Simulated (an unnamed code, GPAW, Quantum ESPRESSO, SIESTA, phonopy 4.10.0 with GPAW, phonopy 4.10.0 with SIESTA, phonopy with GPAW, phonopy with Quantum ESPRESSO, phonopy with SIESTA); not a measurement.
# VSi (Pm-3m): frozen phonons in the unit cell, part 2 of 2

Is this structure of VSi (Pm-3m) stable at the zone centre, and do the programs agree?

Quantum ESPRESSO 7.5; DFT PBE, plane waves, GBRV ultrasoft pseudopotentials (first level; the others are named where they enter).

So far, highest optical zone-centre mode (no LO-TO term) (cm⁻¹): step 5 (force constants by phonopy, Quantum ESPRESSO PBE (own cell)) 302.

The structure was built from a prototype and need not be the compound's stable phase.

### Step 7. Force constants by phonopy, GPAW PBE

Level of this step: DFT PBE, scalar-relativistic, plane waves, GPAW PAW setups (phonopy 4.10.0 with GPAW).

phonons.py reads:

```python
import numpy as np
import phonopy

ph = phonopy.load('phonopy_disp.yaml', produce_fc=False, is_nac=False)
f = np.load('forces.npy')
ph.forces = f - f.mean(axis=1, keepdims=True)
ph.produce_force_constants()
ph.symmetrize_force_constants()
ph.run_qpoints([[0, 0, 0]])
print('THz', np.round(ph.qpoints.frequencies[0], 3))
ph.set_irreps([0, 0, 0], degeneracy_tolerance=0.05)
ph.show_irreps()
```

Run with:

```console
> python phonons.py
```

What it wrote:

```text
THz [-0.     0.     0.     9.166  9.166  9.166]

-------------------------------
  Irreducible representations
-------------------------------
q-point: [0. 0. 0.]
Point group: m-3m
Point group at q-point: m-3m

Original rotation matrices:

     1         2         3         4         5         6
 --------  --------  --------  --------  --------  --------
  1  0  0  -1  0  0   0 -1  0   0  1  0  -1  0  0   1  0  0
  0  1  0   0 -1  0   1  0  0  -1  0  0   0 -1  0   0  1  0
  0  0  1   0  0 -1   0  0  1   0  0 -1   0  0  1   0  0 -1

     7         8         9        10        11        12
 --------  --------  --------  --------  --------  --------
  0  1  0   0 -1  0   1  0  0  -1  0  0   0 -1  0   0  1  0
 -1  0  0   1  0  0   0 -1  0   0  1  0  -1  0  0   1  0  0
  0  0  1   0  0 -1   0  0 -1   0  0  1   0  0 -1   0  0  1

    13        14        15        16        17        18
 --------  --------  --------  --------  --------  --------
 -1  0  0   1  0  0   0  1  0   0 -1  0   0  0  1   0  0 -1
  0  1  0   0 -1  0   1  0  0  -1  0  0   1  0  0  -1  0  0
  0  0 -1   0  0  1   0  0 -1   0  0  1   0  1  0   0 -1  0

    19        20        21        22        23        24
 --------  --------  --------  --------  --------  --------
  0  0  1   0  0 -1   0  0  1   0  0 -1   0  0  1   0  0 -1
  0 -1  0   0  1  0  -1  0  0   1  0  0   0  1  0   0 -1  0
  1  0  0  -1  0  0   0 -1  0   0  1  0  -1  0  0   1  0  0

    25        26        27        28        29        30
 --------  --------  --------  --------  --------  --------
  0  0 -1   0  0  1   0  0 -1   0  0  1   0  0 -1   0  0  1
  1  0  0  -1  0  0   0 -1  0   0  1  0  -1  0  0   1  0  0
  0 -1  0   0  1  0  -1  0  0   1  0  0   0  1  0   0 -1  0

    31        32        33        34        35        36
 --------  --------  --------  --------  --------  --------
  0  0 -1   0  0  1   0  1  0   0 -1  0   1  0  0  -1  0  0
[...]
37        38        39        40        41        42
 --------  --------  --------  --------  --------  --------
[...]
43        44        45        46        47        48
 --------  --------  --------  --------  --------  --------
[...]
Transformation matrix:

 1.000  0.000  0.000
 0.000  1.000  0.000
 0.000  0.000  1.000

Rotation matrices after transformation matrix:

     E         i        C4        S4       C4^2       sgh
 --------  --------  --------  --------  --------  --------
[...]
C4        S4       C4^2       sgh       C2        sgd
 --------  --------  --------  --------  --------  --------
[...]
C4^2       sgh       C2        sgd       C3        S6
 --------  --------  --------  --------  --------  --------
[...]
C2        sgd       C3        S6        C4        S4
 --------  --------  --------  --------  --------  --------
[...]
C3        S6        C2        sgd       C3        S6
 --------  --------  --------  --------  --------  --------
[...]
C4        S4        C3        S6        C4        S4
 --------  --------  --------  --------  --------  --------
[...]
0  1  0   0 -1  0   0  0  1   0  0 -1   0  0  1   0  0 -1
  1  0  0  -1  0  0   1  0  0  -1  0  0   0 -1  0   0  1  0

    C3        S6        C2        sgd       C3        S6
 --------  --------  --------  --------  --------  --------
  0 -1  0   0  1  0  -1  0  0   1  0  0   0 -1  0   0  1  0
  0  0  1   0  0 -1   0  0  1   0  0 -1   0  0 -1   0  0  1
 -1  0  0   1  0  0   0  1  0   0 -1  0   1  0  0  -1  0  0

    C2        sgd       C3        S6        C4        S4
 --------  --------  --------  --------  --------  --------
 -1  0  0   1  0  0   0  1  0   0 -1  0   1  0  0  -1  0  0
  0  0 -1   0  0  1   0  0 -1   0  0  1   0  0 -1   0  0  1
  0 -1  0   0  1  0  -1  0  0   1  0  0   0  1  0   0 -1  0

Character table:

  1 (  -0.000): T1u
    ( 3,   0.0) ( 3, 180.0) ( 1,   0.0) ( 1, 180.0) ( 1, 180.0) ( 1,   0.0)
    ( 1,   0.0) ( 1, 180.0) ( 1, 180.0) ( 1,   0.0) ( 1, 180.0) ( 1,   0.0)
    ( 1, 180.0) ( 1,   0.0) ( 1, 180.0) ( 1,   0.0) ( 0,   0.0) ( 0,   0.0)
    ( 1, 180.0) ( 1,   0.0) ( 0,   0.0) ( 0,   0.0) ( 1,   0.0) ( 1, 180.0)
    ( 0,   0.0) ( 0,   0.0) ( 1, 180.0) ( 1,   0.0) ( 0,   0.0) ( 0,   0.0)
    ( 1,   0.0) ( 1, 180.0) ( 0,   0.0) ( 0,   0.0) ( 1,   0.0) ( 1, 180.0)
    ( 0,   0.0) ( 0,   0.0) ( 1, 180.0) ( 1,   0.0) ( 0,   0.0) ( 0,   0.0)
    ( 1, 180.0) ( 1,   0.0) ( 0,   0.0) ( 0,   0.0) ( 1,   0.0) ( 1, 180.0)

  4 (   9.166): T1u
    ( 3,   0.0) ( 3, 180.0) ( 1,   0.0) ( 1, 180.0) ( 1, 180.0) ( 1,   0.0)
    ( 1,   0.0) ( 1, 180.0) ( 1, 180.0) ( 1,   0.0) ( 1, 180.0) ( 1,   0.0)
    ( 1, 180.0) ( 1,   0.0) ( 1, 180.0) ( 1,   0.0) ( 0,   0.0) ( 0,   0.0)
    ( 1, 180.0) ( 1,   0.0) ( 0,   0.0) ( 0,   0.0) ( 1,   0.0) ( 1, 180.0)
    ( 0,   0.0) ( 0,   0.0) ( 1, 180.0) ( 1,   0.0) ( 0,   0.0) ( 0,   0.0)
    ( 1,   0.0) ( 1, 180.0) ( 0,   0.0) ( 0,   0.0) ( 1,   0.0) ( 1, 180.0)
    ( 0,   0.0) ( 0,   0.0) ( 1, 180.0) ( 1,   0.0) ( 0,   0.0) ( 0,   0.0)
    ( 1, 180.0) ( 1,   0.0) ( 0,   0.0) ( 0,   0.0) ( 1,   0.0) ( 1, 180.0)
```

Worked out from the results:

- highest optical zone-centre mode (no LO-TO term): 305.7 cm⁻¹
- lowest optical zone-centre mode: 305.7 cm⁻¹

No LO-TO term; unit eigenvectors of the mass-weighted matrix. Modes at Γ, with each element's share of the kinetic energy:

```
mode  frequency (cm⁻¹)  symmetry  Si %  V %
   1               0.0       T1u    36   64
   2               0.0       T1u    36   64
   3               0.0       T1u    36   64
   4             305.7       T1u    64   36
   5             305.7       T1u    64   36
   6             305.7       T1u    64   36
```

The highest optical mode goes from 302 cm⁻¹ in the first level to 306 cm⁻¹ in the same cell.

### Step 8. Side by side: Quantum ESPRESSO PBE GBRV ultrasoft 40 (own cell) and GPAW PBE 600

Both runs label their modes, so like is set beside like.

Worked out from the results:

```yaml
root_mean_square_difference: 3.88 cm⁻¹
largest_difference: 3.88 cm⁻¹
```

Optical modes, paired by symmetry label. Frequencies side by side, by row:

```
q (reciprocal lattice)  mode  Quantum ESPRESSO PBE GBRV ultrasoft 40 (own cell) (cm⁻¹)  GPAW PBE 600 (cm⁻¹)
                 0 0 0     4                                                     301.9                305.7
                 0 0 0     5                                                     301.9                305.7
                 0 0 0     6                                                     301.9                305.7
```

The largest difference on the solved modes is 3.9 cm⁻¹, 1.3 % of the first level's highest frequency, on a mode that goes from 302 to 306 cm⁻¹.

### Step 9. Displaced cells, SIESTA PBE DZP

Strictly confined atomic orbitals (DZP) keep the basis small; forces then carry an error of the basis and a ripple from the real-space grid.

This step: DFT PBE, numerical atomic orbitals (DZP), PseudoDojo norm-conserving pseudopotentials converted to PSML (SIESTA 5.4.2).

forces.py reads:

```python
import os
import numpy as np
from ase.io import read, write
from ase.units import Rydberg
from ase.calculators.siesta import Siesta
from ase.calculators.siesta.parameters import Species
from glob import glob

def calculator(label):
    return Siesta(label='siesta', directory=label, command='mpirun -n 2 siesta < PREFIX.fdf > PREFIX.out', xc='PBE', basis_set='DZP',
                  energy_shift=0.01 * Rydberg, mesh_cutoff=800 * Rydberg, spin='non-polarized', pseudo_path=os.path.abspath('pseudo'), symlink_pseudos=True,
                  species=[Species(symbol=e, basis_set='DZP', pseudopotential=e + '.psml') for e in ['Si', 'V']],
                  fdf_arguments={'kgrid.MonkhorstPack': ['14 0 0 0.0', '0 14 0 0.0', '0 0 14 0.0'], 'SCF.DM.Tolerance': 1e-6, 'MaxSCFIterations': 200, 'SCF.MustConverge': True,
                                 'ElectronicTemperature': '0.1 eV', 'SCF.Mixer.Weight': 0.2, 'SCF.Mixer.History': 8, 'Diag.ParallelOverK': True,
                                 'Grid.CellSampling': ['0.5 0.5 0.0', '0.5 0.0 0.5', '0.0 0.5 0.5']})

forces = []
for name in sorted(glob('POSCAR-*')):
    atoms = read(name, format='vasp')
    atoms.calc = calculator(name.replace('POSCAR', 'disp'))
    forces.append(atoms.get_forces())
    print(name, 'energy', round(atoms.get_potential_energy(), 6), 'eV  largest force', round(float(abs(forces[-1]).max()), 5), 'eV/A', flush=True)
np.save('forces.npy', np.array(forces))
```

POSCAR reads:

```
Si V 
 1.0000000000000000
     2.9722400999999992    0.0000000000000000    0.0000000000000000
     0.0000000000000000    2.9722400999999992    0.0000000000000000
     0.0000000000000000    0.0000000000000000    2.9722400999999992
 Si  V  
   1   1
Direct
  0.0000000000000000  0.0000000000000000  0.0000000000000000
  0.5000000000000000  0.5000000000000000  0.5000000000000000
```

displace.py reads:

```python
import phonopy
from phonopy.interface.calculator import read_crystal_structure, write_supercells_with_displacements

cell, info = read_crystal_structure('POSCAR', interface_mode='vasp')
ph = phonopy.Phonopy(cell, supercell_matrix=[1, 1, 1], primitive_matrix='P')
ph.generate_displacements(distance=0.02)
write_supercells_with_displacements('vasp', ph.supercell, ph.supercells_with_displacements)
ph.save('phonopy_disp.yaml')
print(len(ph.supercells_with_displacements), 'displaced supercells of', len(ph.supercell), 'atoms')
```

Run with:

```console
> python displace.py
> python forces.py
```

What it wrote:

```text
POSCAR-001 energy -2122.865595 eV  largest force 0.1308 eV/A
POSCAR-002 energy -2122.865632 eV  largest force 0.13054 eV/A
```

Worked out from the results:

```
net force left over, by displaced cell : 0.00114, 9.70e-4 eV/Å
```

The largest force component is 0.13 eV/Å.

### Step 10. From forces to phonons, SIESTA PBE DZP

phonons.py is that of step 7.

Run with:

```console
> python phonons.py
```

What it wrote:

```text
THz [-0.     0.     0.     9.373  9.373  9.373]

-------------------------------
  Irreducible representations
-------------------------------
q-point: [0. 0. 0.]
Point group: m-3m
Point group at q-point: m-3m

Original rotation matrices:

     1         2         3         4         5         6
 --------  --------  --------  --------  --------  --------
  1  0  0  -1  0  0   0 -1  0   0  1  0  -1  0  0   1  0  0
  0  1  0   0 -1  0   1  0  0  -1  0  0   0 -1  0   0  1  0
  0  0  1   0  0 -1   0  0  1   0  0 -1   0  0  1   0  0 -1

     7         8         9        10        11        12
 --------  --------  --------  --------  --------  --------
[...]
13        14        15        16        17        18
 --------  --------  --------  --------  --------  --------
[...]
37        38        39        40        41        42
[...]
43        44        45        46        47        48
[...]
Transformation matrix:

 1.000  0.000  0.000
 0.000  1.000  0.000
 0.000  0.000  1.000

[...]
C4        S4       C4^2       sgh       C2        sgd
[...]
C4^2       sgh       C2        sgd       C3        S6
[...]
C2        sgd       C3        S6        C4        S4
[...]
C3        S6        C2        sgd       C3        S6
[...]
C4        S4        C3        S6        C4        S4
[...]
C3        S6        C2        sgd       C3        S6
 --------  --------  --------  --------  --------  --------
[...]
C2        sgd       C3        S6        C4        S4
 --------  --------  --------  --------  --------  --------
[...]
0  0 -1   0  0  1   0  0 -1   0  0  1   0  0 -1   0  0  1
  0 -1  0   0  1  0  -1  0  0   1  0  0   0  1  0   0 -1  0

Character table:

  1 (  -0.000): T1u
    ( 3,   0.0) ( 3, 180.0) ( 1,   0.0) ( 1, 180.0) ( 1, 180.0) ( 1,   0.0)
    ( 1,   0.0) ( 1, 180.0) ( 1, 180.0) ( 1,   0.0) ( 1, 180.0) ( 1,   0.0)
    ( 1, 180.0) ( 1,   0.0) ( 1, 180.0) ( 1,   0.0) ( 0,   0.0) ( 0,   0.0)
[...]
4 (   9.373): T1u
[...]
( 0,   0.0) ( 0,   0.0) ( 1, 180.0) ( 1,   0.0) ( 0,   0.0) ( 0,   0.0)
    ( 1, 180.0) ( 1,   0.0) ( 0,   0.0) ( 0,   0.0) ( 1,   0.0) ( 1, 180.0)
```

Numbers from this step:

- highest optical zone-centre mode (no LO-TO term): 312.6 cm⁻¹
- lowest optical zone-centre mode: 312.6 cm⁻¹

No LO-TO term; unit eigenvectors of the mass-weighted matrix. The modes at Γ (shares of kinetic energy by element, %):

| mode | frequency (cm⁻¹) | symmetry | Si % | V % |
| --- | --- | --- | --- | --- |
| 1 | 0.0 | T1u | 36 | 64 |
| 2 | 0.0 | T1u | 36 | 64 |
| 3 | 0.0 | T1u | 36 | 64 |
| 4 | 312.6 | T1u | 64 | 36 |
| 5 | 312.6 | T1u | 64 | 36 |
| 6 | 312.6 | T1u | 64 | 36 |

The highest optical mode goes from 302 cm⁻¹ in the first level to 313 cm⁻¹ in the same cell.

### Step 11. The two compared: Quantum ESPRESSO PBE GBRV ultrasoft 40 (own cell) and SIESTA PBE DZP

Numbers from this step:

```
root-mean-square difference : 10.78 cm⁻¹
largest difference          : 10.78 cm⁻¹
```

Optical modes, paired by symmetry label. Frequencies side by side, by row:

```
q (reciprocal lattice)  mode  Quantum ESPRESSO PBE GBRV ultrasoft 40 (own cell) (cm⁻¹)  SIESTA PBE DZP (cm⁻¹)
                 0 0 0     4                                                     301.9                  312.6
                 0 0 0     5                                                     301.9                  312.6
                 0 0 0     6                                                     301.9                  312.6
```

The largest difference on the solved modes is 10.8 cm⁻¹, 3.6 % of the first level's highest frequency, on a mode that goes from 302 to 313 cm⁻¹.

### Step 12. Displaced cells, SIESTA PBE TZP

Strictly confined atomic orbitals (TZP) keep the basis small; forces then carry an error of the basis and a ripple from the real-space grid.

This step: DFT PBE, numerical atomic orbitals (TZP), PseudoDojo norm-conserving pseudopotentials converted to PSML (SIESTA 5.4.2).

forces.py: that of step 9 with these lines changed.

```diff
@@ -9,5 +9,5 @@
 def calculator(label):
-    return Siesta(label='siesta', directory=label, command='mpirun -n 2 siesta < PREFIX.fdf > PREFIX.out', xc='PBE', basis_set='DZP',
+    return Siesta(label='siesta', directory=label, command='mpirun -n 2 siesta < PREFIX.fdf > PREFIX.out', xc='PBE', basis_set='TZP',
                   energy_shift=0.01 * Rydberg, mesh_cutoff=800 * Rydberg, spin='non-polarized', pseudo_path=os.path.abspath('pseudo'), symlink_pseudos=True,
-                  species=[Species(symbol=e, basis_set='DZP', pseudopotential=e + '.psml') for e in ['Si', 'V']],
+                  species=[Species(symbol=e, basis_set='TZP', pseudopotential=e + '.psml') for e in ['Si', 'V']],
                   fdf_arguments={'kgrid.MonkhorstPack': ['14 0 0 0.0', '0 14 0 0.0', '0 0 14 0.0'], 'SCF.DM.Tolerance': 1e-6, 'MaxSCFIterations': 200, 'SCF.MustConverge': True,
```

POSCAR is that of step 9.

displace.py is that of step 9.

Run with:

```console
> python displace.py
> python forces.py
```

What it wrote:

```text
POSCAR-001 energy -2123.003691 eV  largest force 0.12633 eV/A
POSCAR-002 energy -2123.003694 eV  largest force 0.12715 eV/A
```

Numbers from this step:

- net force left over, by displaced cell: 6.00e-5, 9.20e-4 eV/Å

The largest force component is 0.13 eV/Å.

### Step 13. Force constants by phonopy, SIESTA PBE TZP

phonons.py is that of step 10.

Run with:

```console
> python phonons.py
```

What it wrote:

```text
THz [-0.   -0.   -0.    9.24  9.24  9.24]

-------------------------------
  Irreducible representations
-------------------------------
q-point: [0. 0. 0.]
Point group: m-3m
Point group at q-point: m-3m

Original rotation matrices:

     1         2         3         4         5         6
 --------  --------  --------  --------  --------  --------
  1  0  0  -1  0  0   0 -1  0   0  1  0  -1  0  0   1  0  0
  0  1  0   0 -1  0   1  0  0  -1  0  0   0 -1  0   0  1  0
  0  0  1   0  0 -1   0  0  1   0  0 -1   0  0  1   0  0 -1

     7         8         9        10        11        12
 --------  --------  --------  --------  --------  --------
[...]
13        14        15        16        17        18
 --------  --------  --------  --------  --------  --------
[...]
37        38        39        40        41        42
[...]
43        44        45        46        47        48
[...]
Transformation matrix:

 1.000  0.000  0.000
 0.000  1.000  0.000
 0.000  0.000  1.000

Rotation matrices after transformation matrix:

[...]
C4        S4       C4^2       sgh       C2        sgd
[...]
C4^2       sgh       C2        sgd       C3        S6
[...]
C2        sgd       C3        S6        C4        S4
[...]
C3        S6        C2        sgd       C3        S6
[...]
C4        S4        C3        S6        C4        S4
[...]
C3        S6        C2        sgd       C3        S6
 --------  --------  --------  --------  --------  --------
[...]
C2        sgd       C3        S6        C4        S4
 --------  --------  --------  --------  --------  --------
[...]
0  0 -1   0  0  1   0  0 -1   0  0  1   0  0 -1   0  0  1
  0 -1  0   0  1  0  -1  0  0   1  0  0   0  1  0   0 -1  0

Character table:

  1 (  -0.000): T1u
    ( 3,   0.0) ( 3, 180.0) ( 1,   0.0) ( 1, 180.0) ( 1, 180.0) ( 1,   0.0)
    ( 1,   0.0) ( 1, 180.0) ( 1, 180.0) ( 1,   0.0) ( 1, 180.0) ( 1,   0.0)
    ( 1, 180.0) ( 1,   0.0) ( 1, 180.0) ( 1,   0.0) ( 0,   0.0) ( 0,   0.0)
[...]
4 (   9.240): T1u
[...]
( 0,   0.0) ( 0,   0.0) ( 1, 180.0) ( 1,   0.0) ( 0,   0.0) ( 0,   0.0)
    ( 1, 180.0) ( 1,   0.0) ( 0,   0.0) ( 0,   0.0) ( 1,   0.0) ( 1, 180.0)
```

Numbers from this step:

* highest optical zone-centre mode (no LO-TO term): 308.2 cm⁻¹
* lowest optical zone-centre mode: 308.2 cm⁻¹

No LO-TO term; unit eigenvectors of the mass-weighted matrix. Modes at Γ, with each element's share of the kinetic energy:

```
mode  frequency (cm⁻¹)  symmetry  Si %  V %
   1               0.0       T1u    36   64
   2               0.0       T1u    36   64
   3               0.0       T1u    36   64
   4             308.2       T1u    64   36
   5             308.2       T1u    64   36
   6             308.2       T1u    64   36
```

The highest optical mode goes from 302 cm⁻¹ in the first level to 308 cm⁻¹ in the same cell.

### Step 14. The two compared: Quantum ESPRESSO PBE GBRV ultrasoft 40 (own cell) and SIESTA PBE TZP

Numbers from this step:

```yaml
root_mean_square_difference: 6.36 cm⁻¹
largest_difference: 6.36 cm⁻¹
```

Optical modes, paired by symmetry label. Frequencies side by side, by row:

```
q (reciprocal lattice)  mode  Quantum ESPRESSO PBE GBRV ultrasoft 40 (own cell) (cm⁻¹)  SIESTA PBE TZP (cm⁻¹)
                 0 0 0     4                                                     301.9                  308.2
                 0 0 0     5                                                     301.9                  308.2
                 0 0 0     6                                                     301.9                  308.2
```

The largest difference on the solved modes is 6.4 cm⁻¹, 2.1 % of the first level's highest frequency, on a mode that goes from 302 to 308 cm⁻¹.

### Step 15. The ladder

Results are set side by side.

Optical modes at the zone centre, no LO-TO term. Levels:

```
                                            level  volume (Å³/atom)  highest (cm⁻¹)  median (cm⁻¹)  lowest optical (cm⁻¹)  imaginary modes
Quantum ESPRESSO PBE GBRV ultrasoft 40 (own cell)             13.13           301.9          301.9                  301.9                0
                                     GPAW PBE 600             13.13           305.7          305.7                  305.7                0
                                   SIESTA PBE DZP             13.13           312.6          312.6                  312.6                0
                                   SIESTA PBE TZP             13.13           308.2          308.2                  308.2                0
```

The highest mode spans 301.9 to 312.6 cm⁻¹ over the rows.

### Step 16. Results

| Quantity | Value |
| --- | --- |
| space group after relaxation | Pm-3m |
| highest and lowest optical mode, Quantum ESPRESSO PBE GBRV ultrasoft 40 (own cell) | 302 and 302 cm⁻¹ |
| highest and lowest optical mode, GPAW PBE 600 | 306 and 306 cm⁻¹ |
| highest and lowest optical mode, SIESTA PBE DZP | 313 and 313 cm⁻¹ |
| highest and lowest optical mode, SIESTA PBE TZP | 308 and 308 cm⁻¹ |
| highest optical zone-centre mode (no LO-TO term) (first level) | 301.9 cm⁻¹ |

**Reading.** With Quantum ESPRESSO PBE the optical modes of VSi at the zone centre lie at 302 cm⁻¹, so it is stable at Γ. In the first level's cell, GPAW PBE 600 misses Quantum ESPRESSO PBE GBRV ultrasoft 40 by 1.3 %, and SIESTA PBE DZP, the farthest, misses it by 3.6 % of its highest frequency (root mean square). Of the further levels GPAW PBE 600 and SIESTA PBE TZP stand closest, 0.82 % apart by the same measure, nearer to each other than either is to the first. No row of the table has an imaginary mode at the zone centre; other wavevectors were not solved. These are harmonic frequencies at zero temperature: anharmonic shifts and linewidths and thermal expansion are left out. In a metal the frequencies hang on the k mesh and the smearing, most of all near Kohn anomalies. The runs are without spin polarisation, although the cell has an odd electron count or an open d or f shell, so a magnetic state was not tested. The structure is a hypothetical one, built on a prototype. The electrons are smeared by 0.1 eV in the forces, which acts like an electron temperature; in a metal or semimetal, modes can move by several per cent with it and with the k mesh.

[Host names and launcher messages were left out of these logs when they were recorded.]

[Logs are printed without paths, hosts, clocks, repeated set-up lines and the standing remarks that a program may print on its own settings, such as how far it seeks lower states.]

[Hosts, paths, dates, database ids (printed as entryN), source tags and the programs' standing remarks are cut or masked in the printed files.]
